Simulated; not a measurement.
# Photoemission of amorphous SiO, part 3 of 8

Aim: make a small model of amorphous SiO and see how disorder spreads its core levels and valence spectrum.

DFT, PBE, plane-wave PAW, scalar-relativistic; PAW set soft_1.

So far. Step 3 (Dynamics at 3400 K): Beyond half the shortest lattice vector, 4.2 Å, g(r) counts periodic images.

### Step 4. Dynamics at 1870 K

A short run with the thermostat set to 1870 K, starting from rest and too brief to equilibrate, lets it settle further; the cutoff and mesh are cut down, since only a plausible structure is wanted.

Contents of input.yaml:

```yaml
crystal:
  lattice:
    - [8.4942445963, 0.0, 0.0]
    - [0.0, 8.4942445963, 0.0]
    - [0.0, 0.0, 8.4942445963]
  atoms:
    - { symbol: Si, position: [0.9889738984, 0.6631655132, 0.6544751418] }
    - { symbol: Si, position: [0.131631393, 0.6627949736, 0.2633489763] }
    - { symbol: Si, position: [0.6668078007, 0.3778221335, 1.0449363269] }
    - { symbol: Si, position: [0.4491803862, 1.1192937622, 0.620033847] }
    - { symbol: Si, position: [0.4471585277, 0.701023573, 1.0169416082] }
    - { symbol: Si, position: [0.384672344, 0.6144617064, 0.6364269685] }
    - { symbol: Si, position: [0.6567876208, 0.8033857028, 0.6372088743] }
    - { symbol: Si, position: [0.5515333647, 0.6118199876, 0.3584483239] }
    - { symbol: Si, position: [-0.1028701759, -0.0134754657, 1.0951696514] }
    - { symbol: Si, position: [-0.1594481206, 0.9742298334, 0.6971073132] }
    - { symbol: Si, position: [0.2574961249, 0.3182770591, 1.1963361459] }
    - { symbol: Si, position: [0.729030338, 0.6641884317, -0.0810391504] }
    - { symbol: Si, position: [0.114606521, 0.3911782979, 0.7807266103] }
    - { symbol: Si, position: [0.6370245332, 0.3004824787, 0.305108858] }
    - { symbol: Si, position: [0.1029620738, 0.6980205017, 1.0017870084] }
    - { symbol: Si, position: [0.8912033603, 0.3193386994, 0.5137384731] }
    - { symbol: Si, position: [0.6827807467, 1.2550252905, 0.7773784054] }
    - { symbol: Si, position: [0.2060502815, 0.934845972, 0.543746358] }
    - { symbol: O, position: [-0.2755909306, 0.0067312886, 1.1634327457] }
    - { symbol: O, position: [0.2913031694, 0.4180661544, 0.6982226201] }
    - { symbol: O, position: [0.8922657344, -0.2176664413, 0.0969722181] }
    - { symbol: O, position: [0.4845654598, 1.2018457159, 0.3993680137] }
    - { symbol: O, position: [0.2510993775, 0.3322283445, 0.995019945] }
    - { symbol: O, position: [0.4569087981, 0.5164658418, 0.9411151612] }
    - { symbol: O, position: [0.5066717549, 1.2105581088, 0.7817563799] }
    - { symbol: O, position: [0.7396961208, 1.0461216869, 0.8544669803] }
    - { symbol: O, position: [1.0468347362, 0.096949527, 0.0738847405] }
    - { symbol: O, position: [0.2660415787, 0.0879427877, 0.6546392134] }
    - { symbol: O, position: [0.9033132447, 0.0817286214, 0.5401575817] }
    - { symbol: O, position: [-0.2127755703, 0.5200065126, 1.0347847912] }
    - { symbol: O, position: [0.2467580281, 0.7787936, -0.0237912111] }
    - { symbol: O, position: [0.5434370716, 0.9446951405, 0.5924104991] }
    - { symbol: O, position: [0.2542573502, 0.7639619648, 0.6439470542] }
    - { symbol: O, position: [0.0360350599, 0.6107428467, 0.8612422948] }
    - { symbol: O, position: [0.272779635, 0.4911515366, 0.2743453919] }
    - { symbol: O, position: [0.4378701919, 0.663724272, 0.2161444576] }
kpoints:
  mp_grid: { grid: [1, 1, 1] }
scf:
  occupations: { method: fermi_dirac, width: 0.1 }
  n_extra_bands: 24
hamiltonian:
  xc: pbe
  pseudopotentials: { kind: paw, paw: { folder: soft_1 } }
output:
  forces: true
basis:
  ecutwfc: 320
md:
  timestep: 1.5
  n_steps: 396
  ensemble: nvt_langevin
  temperature: 1870
  seed: 1
```

On the command line:

```sh
$ dft run input.yaml --threads 8 --pin off --max-ram 23552MiB --backend cpu --events-out ev --progress --plain --runs-dir out
```

Numbers of over 12 decimals in the logs are rounded to 6 here.

The log of the run:

```text
[...]
Crystal: 36 atoms, lattice volume = 612.878 Å³
Basis set: ecut = 320 eV, 8025 PW (Γ), exchange–correlation on 100×100×100 points (8 copies of the dense FFT grid, shifted against one another)
Bands: 114, of which v1, the nominal top of the filled ones, is band 90 counted from 1 (89 counted from 0)
Symmetry: 1 space group operations
k-points: 1
[...]
SCF iter   1: F=—  HF=-21653.584574 eV  |F-HF|=—  |Δ(HF+E_count)|=         —  Δρ=6.62e-2  dr2=4.70e1  ethr=3.10e-3  ⟨swp⟩=9.0  Hψ=634  notcnv=0  defer=4
[...]
SCF iter  14: F=-21643.327685 eV  HF=-21643.327685 eV  |F-HF|=1.87e-8  |Δ(HF+E_count)|=   1.05e-8  Δρ=2.14e-6  dr2=3.35e-8  ethr=2.00e-11  ⟨swp⟩=4.0  Hψ=388  notcnv=0
SCF 1 converged in 14 iterations: F = -21643.327685 eV  dr2 = 3.35e-8
[...]
md step     0: t =     0.00 fs  T =     0.0 K  F+E_penalty+E_count = -21643.32768451 eV  E_kin = 0.000000 eV  (14 SCF iters)
[...]
SCF iter   8: F=-21643.669195 eV  HF=-21643.669195 eV  |F-HF|=8.85e-9  |Δ(HF+E_count)|=   2.22e-9  Δρ=1.31e-6  dr2=1.38e-8  ethr=2.00e-11  ⟨swp⟩=4.0  Hψ=373  notcnv=0
SCF 2 converged in 8 iterations: F = -21643.669195 eV  dr2 = 1.38e-8
md step     1: t =     1.50 fs  T =   125.7 K  F+E_penalty+E_count = -21643.66919460 eV  E_kin = 0.585071 eV  (8 SCF iters)
[...]
SCF iter   9: F=-21644.541896 eV  HF=-21644.541896 eV  |F-HF|=1.05e-8  |Δ(HF+E_count)|=   2.26e-9  Δρ=1.47e-6  dr2=1.64e-8  ethr=2.00e-11  ⟨swp⟩=4.0  Hψ=373  notcnv=0
SCF 3 converged in 9 iterations: F = -21644.541896 eV  dr2 = 1.64e-8
md step     2: t =     3.00 fs  T =   365.2 K  F+E_penalty+E_count = -21644.54189607 eV  E_kin = 1.699334 eV  (9 SCF iters)
[... from here on, the SCF cycles and remarks between the steps are left out ...]
md step     3: t =     4.50 fs  T =   654.6 K  F+E_penalty+E_count = -21645.67548045 eV  E_kin = 3.046131 eV  (10 SCF iters)
md step     4: t =     6.00 fs  T =   855.2 K  F+E_penalty+E_count = -21646.81137101 eV  E_kin = 3.979576 eV  (10 SCF iters)
md step     5: t =     7.50 fs  T =  1127.9 K  F+E_penalty+E_count = -21647.80707583 eV  E_kin = 5.248530 eV  (8 SCF iters)
md step     6: t =     9.00 fs  T =  1308.0 K  F+E_penalty+E_count = -21648.67915609 eV  E_kin = 6.086748 eV  (8 SCF iters)
md step     7: t =    10.50 fs  T =  1435.1 K  F+E_penalty+E_count = -21649.45892797 eV  E_kin = 6.677988 eV  (8 SCF iters)
md step     8: t =    12.00 fs  T =  1636.1 K  F+E_penalty+E_count = -21650.17558219 eV  E_kin = 7.613495 eV  (8 SCF iters)
md step     9: t =    13.50 fs  T =  1670.1 K  F+E_penalty+E_count = -21650.81313745 eV  E_kin = 7.771526 eV  (7 SCF iters)
md step    10: t =    15.00 fs  T =  1766.0 K  F+E_penalty+E_count = -21651.35376967 eV  E_kin = 8.217962 eV  (10 SCF iters)
md step    11: t =    16.50 fs  T =  1939.4 K  F+E_penalty+E_count = -21651.83857684 eV  E_kin = 9.024892 eV  (8 SCF iters)
md step    12: t =    18.00 fs  T =  2005.0 K  F+E_penalty+E_count = -21652.23086091 eV  E_kin = 9.329947 eV  (8 SCF iters)
md step    13: t =    19.50 fs  T =  2135.8 K  F+E_penalty+E_count = -21652.48827524 eV  E_kin = 9.938545 eV  (8 SCF iters)
md step    14: t =    21.00 fs  T =  2225.4 K  F+E_penalty+E_count = -21652.62841391 eV  E_kin = 10.355374 eV  (8 SCF iters)
md step    15: t =    22.50 fs  T =  2347.2 K  F+E_penalty+E_count = -21652.70679018 eV  E_kin = 10.922520 eV  (8 SCF iters)
md step    16: t =    24.00 fs  T =  2320.5 K  F+E_penalty+E_count = -21652.75900018 eV  E_kin = 10.797978 eV  (8 SCF iters)
md step    17: t =    25.50 fs  T =  2349.4 K  F+E_penalty+E_count = -21652.80189106 eV  E_kin = 10.932417 eV  (9 SCF iters)
md step    18: t =    27.00 fs  T =  2442.6 K  F+E_penalty+E_count = -21652.88756676 eV  E_kin = 11.366359 eV  (8 SCF iters)
md step    19: t =    28.50 fs  T =  2479.7 K  F+E_penalty+E_count = -21652.97631547 eV  E_kin = 11.538844 eV  (9 SCF iters)
md step    20: t =    30.00 fs  T =  2407.4 K  F+E_penalty+E_count = -21652.96766929 eV  E_kin = 11.202730 eV  (13 SCF iters)
md step    21: t =    31.50 fs  T =  2428.1 K  F+E_penalty+E_count = -21652.81021093 eV  E_kin = 11.298660 eV  (9 SCF iters)
md step    22: t =    33.00 fs  T =  2390.1 K  F+E_penalty+E_count = -21652.52818209 eV  E_kin = 11.121987 eV  (10 SCF iters)
md step    23: t =    34.50 fs  T =  2246.4 K  F+E_penalty+E_count = -21652.21785187 eV  E_kin = 10.453479 eV  (10 SCF iters)
md step    24: t =    36.00 fs  T =  2257.5 K  F+E_penalty+E_count = -21651.98210228 eV  E_kin = 10.505160 eV  (10 SCF iters)
md step    25: t =    37.50 fs  T =  2157.9 K  F+E_penalty+E_count = -21651.81727151 eV  E_kin = 10.041361 eV  (10 SCF iters)
md step    26: t =    39.00 fs  T =  2088.1 K  F+E_penalty+E_count = -21651.72457414 eV  E_kin = 9.716542 eV  (9 SCF iters)
md step    27: t =    40.50 fs  T =  2045.8 K  F+E_penalty+E_count = -21651.68249217 eV  E_kin = 9.519790 eV  (9 SCF iters)
md step    28: t =    42.00 fs  T =  2150.8 K  F+E_penalty+E_count = -21651.66084736 eV  E_kin = 10.008297 eV  (9 SCF iters)
md step    29: t =    43.50 fs  T =  2250.1 K  F+E_penalty+E_count = -21651.64605988 eV  E_kin = 10.470636 eV  (8 SCF iters)
md step    30: t =    45.00 fs  T =  2244.0 K  F+E_penalty+E_count = -21651.58143230 eV  E_kin = 10.441972 eV  (12 SCF iters)
md step    31: t =    46.50 fs  T =  2190.6 K  F+E_penalty+E_count = -21651.49678751 eV  E_kin = 10.193509 eV  (9 SCF iters)
md step    32: t =    48.00 fs  T =  2117.1 K  F+E_penalty+E_count = -21651.37641281 eV  E_kin = 9.851456 eV  (9 SCF iters)
md step    33: t =    49.50 fs  T =  2280.3 K  F+E_penalty+E_count = -21651.26048561 eV  E_kin = 10.611089 eV  (8 SCF iters)
md step    34: t =    51.00 fs  T =  2424.4 K  F+E_penalty+E_count = -21651.20601540 eV  E_kin = 11.281434 eV  (8 SCF iters)
md step    35: t =    52.50 fs  T =  2427.2 K  F+E_penalty+E_count = -21651.19021318 eV  E_kin = 11.294828 eV  (7 SCF iters)
md step    36: t =    54.00 fs  T =  2490.9 K  F+E_penalty+E_count = -21651.22475489 eV  E_kin = 11.590942 eV  (7 SCF iters)
md step    37: t =    55.50 fs  T =  2482.6 K  F+E_penalty+E_count = -21651.30684725 eV  E_kin = 11.552622 eV  (8 SCF iters)
md step    38: t =    57.00 fs  T =  2509.3 K  F+E_penalty+E_count = -21651.35196683 eV  E_kin = 11.676667 eV  (8 SCF iters)
md step    39: t =    58.50 fs  T =  2537.4 K  F+E_penalty+E_count = -21651.29259345 eV  E_kin = 11.807543 eV  (8 SCF iters)
[...]
md step    53: t =    79.50 fs  T =  2576.4 K  F+E_penalty+E_count = -21651.56369345 eV  E_kin = 11.988911 eV  (8 SCF iters)
md step    54: t =    81.00 fs  T =  2603.2 K  F+E_penalty+E_count = -21651.96064193 eV  E_kin = 12.113624 eV  (8 SCF iters)
md step    55: t =    82.50 fs  T =  2655.7 K  F+E_penalty+E_count = -21652.36270859 eV  E_kin = 12.357715 eV  (8 SCF iters)
md step    56: t =    84.00 fs  T =  2643.2 K  F+E_penalty+E_count = -21652.65976783 eV  E_kin = 12.299880 eV  (8 SCF iters)
md step    57: t =    85.50 fs  T =  2639.9 K  F+E_penalty+E_count = -21652.81701240 eV  E_kin = 12.284597 eV  (8 SCF iters)
md step    58: t =    87.00 fs  T =  2617.0 K  F+E_penalty+E_count = -21652.80596065 eV  E_kin = 12.178057 eV  (8 SCF iters)
md step    59: t =    88.50 fs  T =  2439.0 K  F+E_penalty+E_count = -21652.62890307 eV  E_kin = 11.349401 eV  (8 SCF iters)
md step    60: t =    90.00 fs  T =  2412.1 K  F+E_penalty+E_count = -21652.36750773 eV  E_kin = 11.224266 eV  (11 SCF iters)
md step    61: t =    91.50 fs  T =  2207.9 K  F+E_penalty+E_count = -21652.09516232 eV  E_kin = 10.274175 eV  (7 SCF iters)
md step    62: t =    93.00 fs  T =  2129.8 K  F+E_penalty+E_count = -21651.84872426 eV  E_kin = 9.910719 eV  (8 SCF iters)
md step    63: t =    94.50 fs  T =  2071.4 K  F+E_penalty+E_count = -21651.62853239 eV  E_kin = 9.639015 eV  (7 SCF iters)
SCF iter   1: F=—  HF=-21651.473771 eV  |F-HF|=—  |Δ(HF+E_count)|=         —  Δρ=5.71e-4  dr2=1.40e-3  ethr=7.65e-6  ⟨swp⟩=4.0  Hψ=343  notcnv=0  defer=5
[...]
SCF iter   7: F=-21651.472947 eV  HF=-21651.472947 eV  |F-HF|=1.23e-8  |Δ(HF+E_count)|=   1.18e-8  Δρ=1.61e-6  dr2=1.99e-8  ethr=2.00e-11  ⟨swp⟩=5.0  Hψ=391  notcnv=0
SCF 65 converged in 7 iterations: F = -21651.472947 eV  dr2 = 1.99e-8
md step    64: t =    96.00 fs  T =  2043.8 K  F+E_penalty+E_count = -21651.47294651 eV  E_kin = 9.510575 eV  (7 SCF iters)
SCF iter   1: F=—  HF=-21651.383247 eV  |F-HF|=—  |Δ(HF+E_count)|=         —  Δρ=6.07e-4  dr2=2.15e-3  ethr=7.78e-6  ⟨swp⟩=4.0  Hψ=347  notcnv=0  defer=5
[...]
SCF iter   4: F=—  HF=-21651.382865 eV  |F-HF|=—  |Δ(HF+E_count)|=   3.17e-5  Δρ=3.09e-5  dr2=9.90e-6  ethr=6.32e-8  ⟨swp⟩=
```

Elapsed: 4.3 min, on 8 threads of Arm Neoverse V2, shared host; peak memory 0.53 GiB; 29 min of CPU time.

Rows from the run:

| time (fs) | T (K) | potential (meV/atom) |
| --- | --- | --- |
| 0.0 | 0 | 0.0 |
| 39.0 | 2088 | -233.2 |
| 79.5 | 2576 | -228.8 |
| 118.5 | 2610 | -216.4 |
| 159.0 | 1994 | -269.1 |
| 198.0 | 2194 | -297.2 |
| 237.0 | 2210 | -309.7 |
| 277.5 | 2091 | -347.7 |
| 316.5 | 1641 | -355.3 |
| 357.0 | 2027 | -381.0 |
| 396.0 | 1671 | -343.8 |
| 435.0 | 1822 | -316.4 |
| 475.5 | 2054 | -411.5 |
| 514.5 | 1891 | -413.8 |
| 555.0 | 2085 | -448.4 |
| 594.0 | 1511 | -427.7 |

Mean square displacement at the end: Si 1.0 Å², O 1.5 Å².

Positions (Å) and forces (eV/Å) at 594.0 fs:

```xyz
36
Lattice="8.494 0.000 0.000 0.000 8.494 0.000 0.000 0.000 8.494" Properties=species:S:1:pos:R:3:forces:R:3 pbc="T T T"
Si    7.493    5.485    6.414   -0.359    0.917   -0.230
Si    1.489    4.482    3.040   -0.588   -0.087   -0.207
Si    4.345    3.278    9.608    0.705    0.176   -0.770
Si    3.610    9.621    5.276   -1.143    1.715    0.985
Si    3.324    6.064    8.894   -0.667   -0.476   -0.566
Si    2.706    5.918    5.866    0.730   -4.349   -1.069
Si    4.730    7.055    4.545   -0.573    1.891   -0.540
Si    3.760    5.325    3.583   -0.258   -0.193   -0.856
Si   -0.991    0.438    8.849    6.506    0.767   -0.862
Si   -1.149    8.870    5.656    0.150   -3.958   -2.670
Si    1.696    2.366    9.436   -2.050   -0.598   -0.462
Si    5.787    5.765    0.027   -0.568   -0.627   -1.072
Si    0.920    2.600    6.402   -0.170    5.850    3.117
Si    5.330    3.369    3.626   -1.252    0.304   -0.320
Si    0.344    6.103    9.124   -0.283    1.649    2.029
Si    6.928    3.071    6.387    0.026   -0.603    0.083
Si    5.160   10.115    7.798   -0.834    4.199    0.002
Si    0.493    7.176    4.661   -1.353   -0.509   -0.426
O    -2.441    0.907    8.911   -2.467   -0.633    1.715
O     1.913    4.299    5.477   -0.091    1.694    0.637
O     7.729   -1.039    0.892    0.823   -3.131    0.242
O     4.206   10.892    4.459    0.085   -0.240    1.216
O     1.418    3.198    7.998   -0.966   -2.331   -0.964
O     3.705    5.866    7.192   -0.683    0.705    0.541
O     4.550    9.120    6.676   -1.559   -0.054   -1.745
O     7.843    8.900    7.126    0.626   -0.046    4.314
O     8.669    1.395    1.100   -0.151    0.051   -0.897
O     1.983    1.581    5.993    4.183   -3.198   -2.242
O     6.844    1.789    5.198   -0.596    1.772   -1.688
O    -2.740    4.115    8.746   -0.717    1.141    1.446
O     1.789    6.892    0.401    1.546   -1.228    0.870
O     3.480    8.509    4.152    1.141   -2.409    0.513
O     1.745    7.188    5.762   -0.790    0.597    0.893
O     0.129    5.409    7.678   -0.446   -0.189    0.074
O     0.182    5.169    2.073    1.048    0.797   -1.923
O     3.080    4.406    0.733    0.999    0.634    0.836
```

The pair distribution g(r) has structure finer than the step of the table below, so its rows give means over 0.25 Å, whole bins alone (the curve runs from 0.0372 to 5.91 Å). Peaks (Å: height): Si–Si 2.490: 2.04, 2.639: 1.75, 2.861: 1.92, 3.159: 2.03, 4.274: 1.39, 4.497: 1.53, 4.868: 1.90; Si–O 1.672: 8.69, 5.091: 1.57; O–O 2.713: 4.20, 3.084: 1.33, 3.307: 1.34, 3.605: 1.56, 3.902: 1.03, 4.943: 1.55, 5.314: 1.43.

From the last frames. Table of pair distribution g(r) by r; means over each step:

| r (Å) | Si–Si | Si–O | O–O |
| --- | --- | --- | --- |
| 1.25 | 0 | 0 | 0 |
| 1.50 | 0 | 2.19 | 0 |
| 1.75 | 0 | 5.03 | 0 |
| 2.00 | 0.00284 | 0.221 | 0 |
| 2.25 | 0.351 | 0.146 | 0.0985 |
| 2.50 | 1.32 | 0.271 | 1.69 |
| 2.75 | 1.33 | 0.572 | 3.48 |
| 3.00 | 1.32 | 0.839 | 1.21 |
| 3.25 | 1.58 | 1.19 | 0.874 |
| 3.50 | 0.609 | 1.07 | 0.784 |
| 3.75 | 0.717 | 1.25 | 0.564 |
| 4.00 | 0.954 | 1.18 | 0.576 |
| 4.25 | 0.886 | 0.958 | 0.635 |
| 4.50 | 1.04 | 0.819 | 1.04 |
| 4.75 | 1.21 | 0.812 | 1.11 |
| 5.00 | 1.00 | 1.13 | 1.11 |
| 5.25 | 0.919 | 1.09 | 1.05 |
| 5.50 | 1.01 | 1.01 | 1.03 |
| 5.75 | 0.926 | 1.13 | 0.937 |

Beyond half the shortest lattice vector, 4.2 Å, g(r) counts periodic images.

This step gave:

```yaml
free_energy: -21658.7254 eV
energy_at_zero_smearing: -21658.6773 eV
smearing_term_ts: 0.09609 eV
fermi_energy: 4.528 eV
gap_on_the_k_mesh: 0.5600 eV
```

(Continued in part 4 of 8.)

[Logs are printed without paths, hosts, clocks, repeated set-up lines and the standing remarks that a program may print on its own settings, such as how far it seeks lower states.]

[Hosts, paths, dates, database ids (printed as entryN), source tags and the programs' standing remarks are cut or masked in the printed files.]

[Maps of the electrostatic potential energy from the program leave out the sawtooth potential of an applied field or a dipole correction, so their vacuum need not be flat; work functions include it.]
